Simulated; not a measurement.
Entries from a set of simulations; values are calculated unless marked as measured.

## 1T-MgF2 bilayer (AA) in a perpendicular field

The cell holds 6 atoms: 4 F and 2 Mg. Its edges and angles: a = 3.094 Å, b = 3.094 Å, c = 24.339 Å, α = 90.0°, β = 90.0°, γ = 120.0°. Regions: layer 1: 1T-MgF2, 3 atoms (2 F and 1 Mg); layer 2: 1T-MgF2, 3 atoms (2 F and 1 Mg). Vacuum lies along c.

```
method                                     : plane-wave DFT, PBE-D3(BJ), built-in PAW (and 1 further level or step)
program                                    : unnamed code
settings of one run                        : cutoff 420 eV, 18×18×1 k-mesh, smearing width 0.05 eV, 2 layers, stack 1T-MgF2 bilayer (AA), PAW set soft 2
cost                                       : 9 runs, 3.2 min in all on 2 threads of Intel Xeon Platinum 8375C at 2.90GHz (Ice Lake), shared host (the runs of this entry)
notes                                      : The program’s warnings: xc potential rough in thin density. Semilocal functionals give gaps that are too small, and excitons are not included.
gap without field                          : 7.17 eV
ionisation energy, upper face              : 9.68 eV
electron affinity, upper face              : 2.51 eV
equivalent conductor thickness, atoms held : 4.08 Å
```

The induced dipole equals that of a perfect conductor 4.08 Å thick, while the outer atoms lie 6.34 Å apart; an out-of-plane ε follows only once a thickness t is chosen, by 1 − 1/ε = 4.08 Å / t. The gap goes from 7.17 eV to 6.50 eV at 0.35 V/Å. In a field the lowest empty level of a wide-gap layer can be a state in the vacuum, whose place depends on the cell.

[Logs are printed without paths, hosts, clocks, repeated set-up lines and the standing remarks that a program may print on its own settings, such as how far it seeks lower states.]

[Hosts, paths, dates, database ids (printed as entryN), source tags and the programs' standing remarks are cut or masked in the printed files.]

[Maps of the electrostatic potential energy from the program leave out the sawtooth potential of an applied field or a dipole correction, so their vacuum need not be flat; planar profiles and work functions include it.]
